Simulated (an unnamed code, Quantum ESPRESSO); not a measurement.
# Mode couplings of MoW in the B2 ordering in a second program, part 4 of 7

Each step names its level of theory.

So far, highest frequency, solved or plainly interpolated (cm⁻¹): step 4 (phonons and couplings with ph.x: Fermi–Dirac smearing of …) 266. The relaxed cell has a = 3.172 Å (conventional setting).

The structure was built from a prototype and need not be the compound's stable phase.

## Step 6: Phonons and couplings with ph.x: Fermi–Dirac smearing of 0.1 eV (run 2)

Level of this step: DFT PBE, scalar-relativistic, plane waves, GBRV ultrasoft pseudopotentials (Quantum ESPRESSO).

ph.x gives each mode's frequency and linewidth; λ of a mode follows from Gaussian double-delta sums over the k mesh, here at four widths.

Contents of ph.in:

```
phonons and couplings
 &inputph
    prefix='x',
    outdir='./tmp',
    tr2_ph=1.0d-15,
    fildyn='x.dyn',
    fildvscf='dvscf',
    ldisp=.true.,
    nq1=2,
    nq2=2,
    nq3=2,
    electron_phonon='simple',
    el_ph_ngauss=0,
    el_ph_sigma=0.00734986,
    el_ph_nsigma=4,
    alpha_mix(1)=0.5,
    amass(1)=95.95,
    amass(2)=183.84,
 /
```

On the command line:

```bash
$ OMP_NUM_THREADS=1 mpirun -n 4 ph.x -nk 4 -in ph.in > ph.x.log
```

What it wrote:

```text
[banner, memory and clock lines left out]
Program PHONON v.7.5

     ./tmp/x.save/

     IMPORTANT: XC functional enforced from input :
     Exchange-correlation= PBE
                           (   1   4   3   4   0   0   0)
     Any further DFT definition will be discarded
     Please, verify this is what you really want

     G-vector sticks info

     negative rho (up, down):  6.430E-02 0.000E+00
     Reading collected, re-writing distributed wavefunctions in ./tmp/

     Dynamical matrices for ( 2, 2, 2)  uniform grid of q-points
     (   4 q-points):
       N         xq(1)         xq(2)         xq(3)
       1   0.000000000   0.000000000   0.000000000
       2   0.000000000   0.000000000  -0.500000000
       3   0.000000000  -0.500000000  -0.500000000
       4  -0.500000000  -0.500000000  -0.500000000

     Number and degeneracy of irreps per q-point
       N         xq(1)         xq(2)         xq(3)   N irreps
       1   0.000000000   0.000000000   0.000000000       2
        3   3
       2   0.000000000   0.000000000  -0.500000000       4
        1   2   1   2
       3   0.000000000  -0.500000000  -0.500000000       4
        1   1   2   2
       4  -0.500000000  -0.500000000  -0.500000000       2
        3   3

     Saving dvscf to file. Distribute only q points, not irreducible representations.

     Calculation of q =    0.0000000   0.0000000   0.0000000

     phonons and couplings

     bravais-lattice index     =            1
     lattice parameter (alat)  =       5.9949  a.u.
     unit-cell volume          =     215.4525 (a.u.)^3
     number of atoms/cell      =            2
     number of atomic types    =            2
     kinetic-energy cut-off    =      35.0000  Ry
     charge density cut-off    =     280.0000  Ry
     convergence threshold     =      1.0E-15
     beta                      =       0.5000
     number of iterations used =            4
     Exchange-correlation= PBE
                           (   1   4   3   4   0   0   0)

     celldm(1)=    5.99493  celldm(2)=    0.00000  celldm(3)=    0.00000
     celldm(4)=    0.00000  celldm(5)=    0.00000  celldm(6)=    0.00000

     crystal axes: (cart. coord. in units of alat)
               a(1) = (  1.0000  0.0000  0.0000 )
               a(2) = (  0.0000  1.0000  0.0000 )
               a(3) = (  0.0000  0.0000  1.0000 )

     reciprocal axes: (cart. coord. in units 2 pi/alat)
               b(1) = (  1.0000  0.0000  0.0000 )
               b(2) = (  0.0000  1.0000  0.0000 )
               b(3) = (  0.0000  0.0000  1.0000 )

     Atoms inside the unit cell:

     Cartesian axes

     site n.  atom      mass           positions (alat units)
        1  Mo     95.9500   tau(    1) = (    0.00000    0.00000    0.00000  )
        2  W     183.8400   tau(    2) = (    0.50000    0.50000    0.50000  )

     Computing dynamical matrix for
                    q = (   0.0000000   0.0000000   0.0000000 )

     49 Sym.Ops. (with q -> -q+G )

     G cutoff =  254.8977  (  17071 G-vectors)     FFT grid: ( 32, 32, 32)
     G cutoff =  127.4489  (   6031 G-vectors)  smooth grid: ( 24, 24, 24)

     number of k points=    20  Fermi-Dirac smearing, width (Ry)=  0.0073

     PseudoPot. # 1 for Mo read from file:
     ./pseudo/Mo.upf
     Pseudo is Ultrasoft + core correction, Zval = 14.0
     Using radial grid of  889 points,  6 beta functions with:
                l(1) =   0
                l(2) =   0
                l(3) =   1
                l(4) =   1
                l(5) =   2
                l(6) =   2
     Q(r) pseudized with  6 coefficients,  rinner =    1.000   1.000   1.000
                                                       1.000   1.000

     PseudoPot. # 2 for W  read from file:
     ./pseudo/W.upf
     Pseudo is Ultrasoft + core correction, Zval = 14.0
     Using radial grid of  923 points,  8 beta functions with:
                l(1) =   0
                l(2) =   0
                l(3) =   0
                l(4) =   1
                l(5) =   1
                l(6) =   2
                l(7) =   2
                l(8) =   3
     Q(r) pseudized with  6 coefficients,  rinner =    1.350   1.350   1.350
                                                       1.350   1.350   1.350
                                                       1.350

     Mode symmetry, O_h (m-3m)  point group:

     Atomic displacements:
     There are    2 irreducible representations

     Representation     1      3 modes -  To be done

     Representation     2      3 modes -  To be done

     Alpha used in Ewald sum =   2.7000

     negative rho (up, down):  6.430E-02 0.000E+00

     Representation #   1 modes #   1   2   3

     Self-consistent Calculation

     Pert. #  1: Fermi energy shift (Ry) =     0.0000E+00     0.0000E+00
     Pert. #  2: Fermi energy shift (Ry) =     0.0000E+00     0.0000E+00
     Pert. #  3: Fermi energy shift (Ry) =     0.0000E+00     0.0000E+00

      thresh= 1.000E-02 alpha_mix =  0.500 |ddv_scf|^2 =  5.599E-06

     Pert. #  1: Fermi energy shift (Ry) =     0.0000E+00     0.0000E+00
     Pert. #  2: Fermi energy shift (Ry) =     0.0000E+00     0.0000E+00
     Pert. #  3: Fermi energy shift (Ry) =     0.0000E+00     0.0000E+00

      thresh= 2.366E-04 alpha_mix =  0.500 |ddv_scf|^2 =  1.042E-07

     Pert. #  1: Fermi energy shift (Ry) =     0.0000E+00     0.0000E+00
     Pert. #  2: Fermi energy shift (Ry) =     0.0000E+00     0.0000E+00
     Pert. #  3: Fermi energy shift (Ry) =     0.0000E+00     0.0000E+00

      thresh= 3.229E-05 alpha_mix =  0.500 |ddv_scf|^2 =  7.172E-09

     Pert. #  1: Fermi energy shift (Ry) =     0.0000E+00     0.0000E+00
     Pert. #  2: Fermi energy shift (Ry) =     0.0000E+00     0.0000E+00
     Pert. #  3: Fermi energy shift (Ry) =     0.0000E+00     0.0000E+00

      thresh= 8.469E-06 alpha_mix =  0.500 |ddv_scf|^2 =  2.526E-10

     Pert. #  1: Fermi energy shift (Ry) =     0.0000E+00     0.0000E+00
     Pert. #  2: Fermi energy shift (Ry) =     0.0000E+00     0.0000E+00
     Pert. #  3: Fermi energy shift (Ry) =     0.0000E+00     0.0000E+00

      thresh= 1.589E-06 alpha_mix =  0.500 |ddv_scf|^2 =  1.949E-12

     Pert. #  1: Fermi energy shift (Ry) =     0.0000E+00     0.0000E+00
[...]
thresh= 1.396E-07 alpha_mix =  0.500 |ddv_scf|^2 =  3.142E-14

[...]
thresh= 1.773E-08 alpha_mix =  0.500 |ddv_scf|^2 =  2.377E-15

[...]
thresh= 4.876E-09 alpha_mix =  0.500 |ddv_scf|^2 =  5.675E-17

     End of self-consistent calculation

     Convergence has been achieved

     Representation #   2 modes #   4   5   6

     Self-consistent Calculation

[...]
k = 0.1667 0.1667 0.3333 (   761 PWs)   bands (ev):

[...]
k = 0.1667 0.1667-0.5000 (   768 PWs)   bands (ev):

[...]
k = 0.1667 0.3333 0.3333 (   748 PWs)   bands (ev):

[...]
k =-0.3333-0.1667-0.1667 (   761 PWs)   bands (ev):

[...]
k = 0.1667 0.3333-0.5000 (   750 PWs)   bands (ev):

[...]
k =-0.3333-0.1667-1.0000 (   758 PWs)   bands (ev):

[...]
k = 0.1667-0.5000-0.5000 (   760 PWs)   bands (ev):

[...]
k =-0.3333-1.0000-1.0000 (   767 PWs)   bands (ev):

[...]
k = 0.3333 0.3333 0.3333 (   753 PWs)   bands (ev):

[...]
k =-0.1667-0.1667-0.1667 (   748 PWs)   bands (ev):

[...]
k = 0.3333 0.3333-0.5000 (   748 PWs)   bands (ev):

[...]
k =-0.1667-0.1667-1.0000 (   754 PWs)   bands (ev):

[...]
k = 0.3333-0.5000-0.5000 (   736 PWs)   bands (ev):

[...]
k =-0.1667-1.0000-1.0000 (   755 PWs)   bands (ev):

[...]
13.8658  16.4929  16.6555  20.3708  20.3708  20.6893  22.7595  23.8954
    24.5444  24.5444  25.6186  28.6064  32.5261  32.5261  37.0568  37.3297

          k =-0.5000-0.5000-0.5000 (   720 PWs)   bands (ev):

   -52.4860 -39.2787 -16.8003 -16.8003 -16.8003 -13.5297 -13.5297 -13.5297
    18.8538  18.8538  18.8538  19.0105  19.0105  19.0105  24.0727  24.0727
    24.9338  24.9338  28.3534  30.9358  32.7205  32.7205  32.7205  34.0840

          k =-1.0000-1.0000-1.0000 (   739 PWs)   bands (ev):

   -52.5125 -39.3334 -16.6716 -16.6716 -16.6716 -13.2547 -13.2547 -13.2547
    13.2473  16.1599  16.1599  20.4074  20.4074  20.4074  23.5975  23.5975
    26.1700  26.1700  26.1700  30.2175  30.2175  30.2175  39.3162  43.1392

     the Fermi energy is    21.6880 ev

     Writing config to output data dir ./tmp/_ph0/x.q_4/x.save/ :
     XML data file

     phonons and couplings

     bravais-lattice index     =            1
     lattice parameter (alat)  =       5.9949  a.u.
     unit-cell volume          =     215.4525 (a.u.)^3
     number of atoms/cell      =            2
     number of atomic types    =            2
     kinetic-energy cut-off    =      35.0000  Ry
     charge density cut-off    =     280.0000  Ry
     convergence threshold     =      1.0E-15
     beta                      =       0.5000
     number of iterations used =            4
     Exchange-correlation= PBE
                           (   1   4   3   4   0   0   0)

     celldm(1)=    5.99493  celldm(2)=    0.00000  celldm(3)=    0.00000
     celldm(4)=    0.00000  celldm(5)=    0.00000  celldm(6)=    0.00000

     crystal axes: (cart. coord. in units of alat)
               a(1) = (  1.0000  0.0000  0.0000 )
               a(2) = (  0.0000  1.0000  0.0000 )
               a(3) = (  0.0000  0.0000  1.0000 )

     reciprocal axes: (cart. coord. in units 2 pi/alat)
               b(1) = (  1.0000  0.0000  0.0000 )
               b(2) = (  0.0000  1.0000  0.0000 )
               b(3) = (  0.0000  0.0000  1.0000 )

     Atoms inside the unit cell:

     Cartesian axes

     site n.  atom      mass           positions (alat units)
        1  Mo     95.9500   tau(    1) = (    0.00000    0.00000    0.00000  )
        2  W     183.8400   tau(    2) = (    0.50000    0.50000    0.50000  )

     Computing dynamical matrix for
                    q = (  -0.5000000  -0.5000000  -0.5000000 )

     49 Sym.Ops. (with q -> -q+G )

     G cutoff =  254.8977  (  17071 G-vectors)     FFT grid: ( 32, 32, 32)
     G cutoff =  127.4489  (   6031 G-vectors)  smooth grid: ( 24, 24, 24)

     number of k points=    40  Fermi-Dirac smearing, width (Ry)=  0.0073

     PseudoPot. # 1 for Mo read from file:
     ./pseudo/Mo.upf
     Pseudo is Ultrasoft + core correction, Zval = 14.0
     Using radial grid of  889 points,  6 beta functions with:
[...]
Q(r) pseudized with  6 coefficients,  rinner =    1.000   1.000   1.000
                                                       1.000   1.000

     PseudoPot. # 2 for W  read from file:
     ./pseudo/W.upf
     Pseudo is Ultrasoft + core correction, Zval = 14.0
     Using radial grid of  923 points,  8 beta functions with:
                l(1) =   0
                l(2) =   0
                l(3) =   0
                l(4) =   1
                l(5) =   1
                l(6) =   2
                l(7) =   2
                l(8) =   3
     Q(r) pseudized with  6 coefficients,  rinner =    1.350   1.350   1.350
                                                       1.350   1.350   1.350
                                                       1.350

     Mode symmetry, O_h (m-3m)  point group:

     Atomic displacements:
     There are    2 irreducible representations

     Representation     1      3 modes -  To be done

     Representation     2      3 modes -  To be done

     Alpha used in Ewald sum =   2.7000

     negative rho (up, down):  6.430E-02 0.000E+00

     Representation #   1 modes #   1   2   3

     Self-consistent Calculation

[...]
thresh= 5.234E-09 alpha_mix =  0.500 |ddv_scf|^2 =  3.910E-17

     End of self-consistent calculation

     Convergence has been achieved

     Representation #   2 modes #   4   5   6

     Self-consistent Calculation

      thresh= 1.000E-02 alpha_mix =  0.500 |ddv_scf|^2 =  1.728E-05

      thresh= 4.157E-04 alpha_mix =  0.500 |ddv_scf|^2 =  9.346E-07

      thresh= 9.668E-05 alpha_mix =  0.500 |ddv_scf|^2 =  5.573E-09

      thresh= 7.465E-06 alpha_mix =  0.500 |ddv_scf|^2 =  1.367E-10

      thresh= 1.169E-06 alpha_mix =  0.500 |ddv_scf|^2 =  7.170E-13

      thresh= 8.468E-08 alpha_mix =  0.500 |ddv_scf|^2 =  6.926E-14

      thresh= 2.632E-08 alpha_mix =  0.500 |ddv_scf|^2 =  5.043E-16

     End of self-consistent calculation

     Convergence has been achieved

     Number of q in the star =    1
     List of q in the star:
          1  -0.500000000  -0.500000000  -0.500000000

     Diagonalizing the dynamical matrix

     q = (   -0.500000000  -0.500000000  -0.500000000 )

 **************************************************************************
     freq (    1) =       4.779924 [THz] =     159.441094 [cm-1]
     freq (    2) =       4.779924 [THz] =     159.441094 [cm-1]
     freq (    3) =       4.779924 [THz] =     159.441094 [cm-1]
     freq (    4) =       7.015838 [THz] =     234.023180 [cm-1]
     freq (    5) =       7.015838 [THz] =     234.023180 [cm-1]
     freq (    6) =       7.015838 [THz] =     234.023180 [cm-1]
 **************************************************************************

     Mode symmetry, O_h (m-3m)  point group:

     freq (   1-   3) =        159.4  [cm-1]   --> T_2g G_25' G_5+
     freq (   4-   6) =        234.0  [cm-1]   --> T_1u G_15  G_4-

     Gaussian Broadening:   0.007 Ry, ngauss=   0
     DOS =  5.024023 states/spin/Ry/Unit Cell at Ef= 21.696400 eV
     double delta at Ef = 28.881818
[...]
Gaussian Broadening:   0.015 Ry, ngauss=   0
     DOS =  5.613538 states/spin/Ry/Unit Cell at Ef= 21.700924 eV
     double delta at Ef =120.490988
[...]
Gaussian Broadening:   0.022 Ry, ngauss=   0
     DOS =  6.015601 states/spin/Ry/Unit Cell at Ef= 21.678334 eV
     double delta at Ef =104.291411
[...]
lambda(    5)=  0.1703   gamma=   48.16 GHz
     lambda(    6)=  0.1703   gamma=   48.16 GHz

     Gaussian Broadening:   0.029 Ry, ngauss=   0
     DOS =  6.193176 states/spin/Ry/Unit Cell at Ef= 21.649403 eV
     double delta at Ef = 86.600336
     lambda(    1)=  0.1302   gamma=   17.59 GHz
     lambda(    2)=  0.1302   gamma=   17.59 GHz
     lambda(    3)=  0.1302   gamma=   17.59 GHz
     lambda(    4)=  0.1192   gamma=   34.71 GHz
     lambda(    5)=  0.1192   gamma=   34.71 GHz
     lambda(    6)=  0.1192   gamma=   34.71 GHz
```

Hardware: 4 MPI ranks of Arm Neoverse V1, shared host.

This step gave:

```yaml
highest_frequency_solved_or_plainly_interpolated: 266.1 cm⁻¹
omega_log_against_width: 23.09, 23.07, 22.48, 21.24 meV, at widths 0.1 to 0.4 eV
```

As ph.x prints them, no sum rule imposed; at the zone centre the sum is no linewidth. Double-delta sums:

```csv
q1,q2,q3,star,mode,omega (meV),"lambda_q, sigma 0.1 eV","lambda_q, sigma 0.2 eV","lambda_q, sigma 0.3 eV","lambda_q, sigma 0.4 eV",half width at sigma 0.2 (meV)
0,0,0,1,1,-0.5954,0,0,0,0,0
0,0,0,1,2,-0.5954,0,0,0,0,0
0,0,0,1,3,-0.5954,0,0,0,0,0
0,0,0,1,4,22.66,0,0.001,0.0175,0.0515,6.20e-4
0,0,0,1,5,22.66,0,0.001,0.0175,0.0515,6.20e-4
0,0,0,1,6,22.66,0,0.001,0.0175,0.0515,6.20e-4
0,0,0.5,3,1,14.66,0.0042,0.0169,0.0292,0.0502,0.004715
0,0,0.5,3,2,14.66,0.0042,0.0169,0.0292,0.0502,0.004715
0,0,0.5,3,3,20.72,1.00e-4,0.0136,0.0355,0.0559,0.00761
0,0,0.5,3,4,20.72,1.00e-4,0.0136,0.0355,0.0559,0.00761
0,0,0.5,3,5,23.48,0.01,0.0367,0.0421,0.0464,0.02622
0,0,0.5,3,6,33,0,0.0038,0.0136,0.0242,0.005294
0,0.5,0.5,3,1,15.41,0,4.00e-4,0.0124,0.0656,1.24e-4
0,0.5,0.5,3,2,19.74,0,0.0014,0.0051,0.0119,7.44e-4
0,0.5,0.5,3,3,19.74,0,0.0014,0.0051,0.0119,7.44e-4
0,0.5,0.5,3,4,21.97,0,0.0113,0.0331,0.0745,0.007072
0,0.5,0.5,3,5,32.75,0,0.0047,0.0138,0.0198,0.006576
0,0.5,0.5,3,6,32.75,0,0.0047,0.0138,0.0198,0.006576
0.5,0.5,0.5,1,1,19.77,0.0605,0.2259,0.181,0.1302,0.1144
0.5,0.5,0.5,1,2,19.77,0.0605,0.2259,0.181,0.1302,0.1144
0.5,0.5,0.5,1,3,19.77,0.0605,0.2259,0.181,0.1302,0.1144
0.5,0.5,0.5,1,4,29.02,0.0573,0.2141,0.1703,0.1192,0.2336
0.5,0.5,0.5,1,5,29.02,0.0573,0.2141,0.1703,0.1192,0.2336
0.5,0.5,0.5,1,6,29.02,0.0573,0.2141,0.1703,0.1192,0.2336
```

Mean over the q mesh without its centre; few wavevectors enter, so none of the widths can be taken as converged. The coupling constant λ, lambda by Gaussian width:

```csv
Gaussian width (eV),"coupling constant λ, lambda"
0.100,0.0585
0.200,0.242
0.300,0.266
0.400,0.315
```

λ runs from 0.0585 at 0.1 eV to 0.315 at 0.4 eV.

(Continued in part 5 of 7.)

[Logs are printed without paths, hosts, clocks, repeated set-up lines and the standing remarks that a program may print on its own settings, such as how far it seeks lower states.]

[Hosts, paths, dates, database ids (printed as entryN), source tags and the programs' standing remarks are cut or masked in the printed files.]
